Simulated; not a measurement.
## ZrS2 (1H sheet): how robust is the cRPA U?

Aim: hold the target of a cRPA run on ZrS2 (1H sheet) and move one thing at a time.

Main program and level: unnamed code; constrained RPA on PBE, plane waves, PAW.

Most raw output is cut from this account.

## Step 1: Starting point

The cell holds 3 atoms: 1 Zr and 2 S. Cell: a = 3.575 Å, b = 3.575 Å, c = 30.263 Å, α = 90.0°, β = 90.0°, γ = 120.0°. Vacuum lies along c.

The structure was relaxed with PBE. The structure was generated from a model, not taken from a measurement. The runs that relaxed it are not among those shown. The program's search for lower electronic states was switched off, so nothing shows that the state found is the lowest. The default PAW set here is soft_2. Its files were made with PBE. The Coulomb interaction is cut off across the vacuum.

## Step 2: Base: Zr d, bands c1 to c5, 6×6×1 mesh, medium accuracy

Constrained RPA screens the interaction with every transition except those inside the target bands, which a later many-body model would treat itself.

input.yaml

```yaml
crystal:
  lattice:
    - [-3.09592184, 1.78743131, 0.0]
    - [0.0, -3.57486262, 0.0]
    - [0.0, 0.0, 30.26341314]
  atoms:
    - { symbol: Zr, position: [0.0, 0.0, 0.3124002101] }
    - { symbol: S, position: [0.3333333333, 0.6666666667, 0.3643451049] }
    - { symbol: S, position: [0.3333333333, 0.6666666667, 0.2604553153] }
  periodic: [true, true, false]
kpoints:
  mp_grid: { grid: [12, 12, 1] }
hamiltonian:
  xc: pbe
scf:
  occupations: { method: gaussian, width: 0.08 }
  n_extra_bands: 19
  max_iter: 150
  lower_state_search: "off"
output:
  crpa:
    kmesh: [6, 6, 1]
    target_bands: [c1, c5]
    projections: [{ species: Zr, l: d, shell: 4 }]
  local_orbitals:
    kmesh: [12, 12, 1]
    orbitals: [{ species: Zr, l: d, shell: 4 }]
    window: { bands: [c1, c5] }
    seedname: lo
```

Command:

```
$ dft run input.yaml --threads 4 --pin off --max-ram 14745MiB --backend cpu --events-out ev --progress --plain --runs-dir out
```

Run time: 3 min. Hardware: 4 threads of Arm Neoverse V1, shared host; peak memory 1.9 GiB; 12 min of CPU time.

This step gave:

- U: 2.562 eV
- U prime (inter-orbital): 2.150 eV
- J: 0.1989 eV
- bare V: 8.913 eV
- bare J: 0.2975 eV
- stated bound on U: 0.005302 eV
- U over bare V: 0.2875
- electrons in the window: 0
- head of the constrained inverse dielectric matrix: 0.5828
- least eigenvalue of the projection's overlap: 0.4700
- target functions: 5
- bands in the sums: 34
- r.m.s. miss of the model bands: 3.74e-4 eV
- width of the target bands: 4.664 eV
- weight of the projected orbitals in the window: 0.6710

On the Zr d shell, screening brings the on-site interaction from 8.9 eV down to U = 2.56 eV.

## Step 3: Changed: 9×9×1 mesh

input.yaml, as its differences from that of step 2:

```diff
@@ -21,9 +21,4 @@
   crpa:
-    kmesh: [6, 6, 1]
+    kmesh: [9, 9, 1]
     target_bands: [c1, c5]
     projections: [{ species: Zr, l: d, shell: 4 }]
-  local_orbitals:
-    kmesh: [12, 12, 1]
-    orbitals: [{ species: Zr, l: d, shell: 4 }]
-    window: { bands: [c1, c5] }
-    seedname: lo
```

It took 9.1 min on 4 threads; peak memory 2.1 GiB; 36 min of CPU time.

This step gave:

```yaml
u: 2.563 eV
u_prime_inter_orbital: 2.151 eV
j: 0.1990 eV
bare_v: 8.895 eV
bare_j: 0.2976 eV
stated_bound_on_u: 0.005197 eV
u_over_bare_v: 0.2882
electrons_in_the_window: 0
head_of_the_constrained_inverse_dielectric_matrix: 0.6020
least_eigenvalue_of_the_projection_s_overlap: 0.4700
target_functions: 5
bands_in_the_sums: 34
width_of_the_target_bands: 4.664 eV
weight_of_the_projected_orbitals_in_the_window: 0.6710
```

On the Zr d shell, screening brings the on-site interaction from 8.9 eV down to U = 2.56 eV.

## Step 4: Changed: 3×3×1 mesh

input.yaml, as its differences from that of step 3:

```diff
@@ -21,3 +21,3 @@
   crpa:
-    kmesh: [9, 9, 1]
+    kmesh: [3, 3, 1]
     target_bands: [c1, c5]
```

Wall time 42 s (4 threads); peak memory 1.8 GiB; 2.7 min of CPU time.

This step gave:

- U: 2.527 eV
- U prime (inter-orbital): 2.114 eV
- J: 0.1976 eV
- bare V: 9.088 eV
- bare J: 0.2953 eV
- stated bound on U: 0.005435 eV
- U over bare V: 0.2781
- electrons in the window: 0
- head of the constrained inverse dielectric matrix: 0.5472
- least eigenvalue of the projection's overlap: 0.4700
- target functions: 5
- bands in the sums: 34
- width of the target bands: 4.664 eV
- weight of the projected orbitals in the window: 0.6710

On the Zr d shell, screening brings the on-site interaction from 9.1 eV down to U = 2.53 eV.

## Step 5: Changed: accuracy high

input.yaml, as its differences from that of step 4:

```diff
@@ -21,4 +21,5 @@
   crpa:
-    kmesh: [3, 3, 1]
+    kmesh: [6, 6, 1]
     target_bands: [c1, c5]
     projections: [{ species: Zr, l: d, shell: 4 }]
+    accuracy: high
```

Wall time 4.9 min (4 threads); peak memory 1.9 GiB.

Numbers from this step:

* U: 2.563 eV
* U prime (inter-orbital): 2.150 eV
* J: 0.1990 eV
* bare V: 8.913 eV
* bare J: 0.2975 eV
* stated bound on U: 7.07e-4 eV
* U over bare V: 0.2876
* electrons in the window: 0
* head of the constrained inverse dielectric matrix: 0.5828
* least eigenvalue of the projection's overlap: 0.4700
* target functions: 5
* bands in the sums: 34
* width of the target bands: 4.664 eV
* weight of the projected orbitals in the window: 0.6710

On the Zr d shell, screening brings the on-site interaction from 8.9 eV down to U = 2.56 eV.

## Step 6: Changed: sums over states

input.yaml, as its differences from that of step 5:

```diff
@@ -24,2 +24,4 @@
     projections: [{ species: Zr, l: d, shell: 4 }]
-    accuracy: high
+    accuracy: sum_over_states
+    n_empty_bands: 24
+    ecut_chi: 250
```

Elapsed: 44 s, on 4 threads; peak memory 1.2 GiB.

This variant gives U = 2.69 eV against 2.56 eV. It is a finite sum over empty states with no bound on its error and stays out of the table below.

## Step 7: Changed: a window that cuts the target bands

input.yaml, as its differences from that of step 6:

```diff
@@ -22,6 +22,3 @@
     kmesh: [6, 6, 1]
-    target_bands: [c1, c5]
+    target_bands: [c2, c6]
     projections: [{ species: Zr, l: d, shell: 4 }]
-    accuracy: sum_over_states
-    n_empty_bands: 24
-    ecut_chi: 250
```

The job ended after 10 s (4 threads; peak memory 0.71 GiB).

The self-consistent loop converged; the step after it was not made. The program's words: cRPA refused: cRPA: band c1 at k-index 0 must be full below output.crpa.target_bands = [c2, c6] or empty above, but its occupation deviates by 1.00e0 of a full band (tolerance 1e-3). Include the band in the window or, for the tail of a fermi_dirac temperature, lower scf.occupations.width or leave the width out

The fault put into this input: a window that cuts the target bands.

## Step 8: Changed: LDA

This step: constrained RPA on LDA, plane waves, PAW.

input.yaml, as its differences from that of step 7:

```diff
@@ -13,3 +13,3 @@
 hamiltonian:
-  xc: pbe
+  xc: lda
 scf:
@@ -22,3 +22,3 @@
     kmesh: [6, 6, 1]
-    target_bands: [c2, c6]
+    target_bands: [c1, c5]
     projections: [{ species: Zr, l: d, shell: 4 }]
```

Elapsed: 2.9 min, on 4 threads; peak memory 1.9 GiB; 11 min of CPU time.

Numbers from this step:

| Quantity | Value |
| --- | --- |
| U | 2.459 eV |
| U prime (inter-orbital) | 2.053 eV |
| J | 0.1947 eV |
| bare V | 8.818 eV |
| bare J | 0.2932 eV |
| stated bound on U | 0.004974 eV |
| U over bare V | 0.2788 |
| electrons in the window | 0 |
| head of the constrained inverse dielectric matrix | 0.5676 |
| least eigenvalue of the projection's overlap | 0.4654 |
| target functions | 5 |
| bands in the sums | 34 |
| width of the target bands | 4.737 eV |
| weight of the projected orbitals in the window | 0.6664 |

On the Zr d shell, screening brings the on-site interaction from 8.8 eV down to U = 2.46 eV.

## Step 9: Changed: strain +1.5%

This step: constrained RPA on PBE, plane waves, PAW.

The cell differs from the one that the last finished run ended in (a 3.575 → 3.628 Å, b 3.575 → 3.628 Å).

input.yaml, as its differences from that of step 8:

```diff
@@ -2,4 +2,4 @@
   lattice:
-    - [-3.09592184, 1.78743131, 0.0]
-    - [0.0, -3.57486262, 0.0]
+    - [-3.1423606676, 1.8142427796, 0.0]
+    - [0.0, -3.6284855593, 0.0]
     - [0.0, 0.0, 30.26341314]
@@ -13,3 +13,3 @@
 hamiltonian:
-  xc: lda
+  xc: pbe
 scf:
@@ -24 +24,6 @@
     projections: [{ species: Zr, l: d, shell: 4 }]
+  local_orbitals:
+    kmesh: [12, 12, 1]
+    orbitals: [{ species: Zr, l: d, shell: 4 }]
+    window: { bands: [c1, c5] }
+    seedname: lo
```

The job ended after 3.8 min (4 threads; peak memory 1.9 GiB).

Numbers from this step:

- U: 2.621 eV
- U prime (inter-orbital): 2.197 eV
- J: 0.2030 eV
- bare V: 9.021 eV
- bare J: 0.3026 eV
- stated bound on U: 0.005482 eV
- U over bare V: 0.2905
- electrons in the window: 0
- head of the constrained inverse dielectric matrix: 0.5920
- least eigenvalue of the projection's overlap: 0.4778
- target functions: 5
- bands in the sums: 34
- r.m.s. miss of the model bands: 3.01e-4 eV
- width of the target bands: 4.447 eV
- weight of the projected orbitals in the window: 0.6794

On the Zr d shell, screening brings the on-site interaction from 9.0 eV down to U = 2.62 eV.

## Step 10: Side by side

Times are wall times on 4 threads of Arm Neoverse V1, shared host, good to a factor of about two.

| run | bare V (eV) | U (eV) | J (eV) | bound on U (eV) | width (eV) | time |
| --- | --- | --- | --- | --- | --- | --- |
| target window | 8.91 | 2.562 | 0.199 | 0.0053 | 4.66 | 3 min |
| 9×9×1 mesh | 8.90 | 2.563 | 0.199 | 0.0052 | 4.66 | 9.1 min |
| 3×3×1 mesh | 9.09 | 2.527 | 0.198 | 0.0054 | 4.66 | 42 s |
| accuracy high | 8.91 | 2.563 | 0.199 | 0.0007 | 4.66 | 4.9 min |
| LDA | 8.82 | 2.459 | 0.195 | 0.0050 | 4.74 | 2.9 min |
| strain +1.5% | 9.02 | 2.621 | 0.203 | 0.0055 | 4.45 | 3.8 min |

## Step 11: Outcome

| Item | Value |
| --- | --- |
| target window | U 2.56 eV, J 0.20 eV |
| 9×9×1 mesh | U 2.56 eV, J 0.20 eV |
| 3×3×1 mesh | U 2.53 eV, J 0.20 eV |
| accuracy high | U 2.56 eV, J 0.20 eV |
| LDA | U 2.46 eV, J 0.19 eV |
| strain +1.5% | U 2.62 eV, J 0.20 eV |

**Reading.** 9×9×1 mesh moves U by +0.001 eV (within the solver's bounds, for the mean over orbitals) at 3.0 times the time. 3×3×1 mesh moves U by −0.04 eV at 0.23 times the time. Accuracy high moves U by +0.001 eV (within the solver's bounds, for the mean over orbitals). LDA moves U by −0.10 eV. Strain +1.5% moves U by +0.06 eV. The printed bound covers the solver alone, not the mesh. The parent state is non-magnetic and the interaction static (zero frequency); U depends on the window and the orbitals, so it belongs to this model alone.

[Paths, hosts, dates, memory and timing lines, banners, echoed tables and standing remarks are left out of the program output.]

[Logs are printed without paths, hosts, clocks, repeated set-up lines and the standing remarks that a program may print on its own settings, such as how far it seeks lower states.]

[Runs of the session that timed out or met a known fault of the program may be left out.]

[Hosts, paths, dates, database ids (printed as entryN), source tags and the programs' standing remarks are cut or masked in the printed files.]
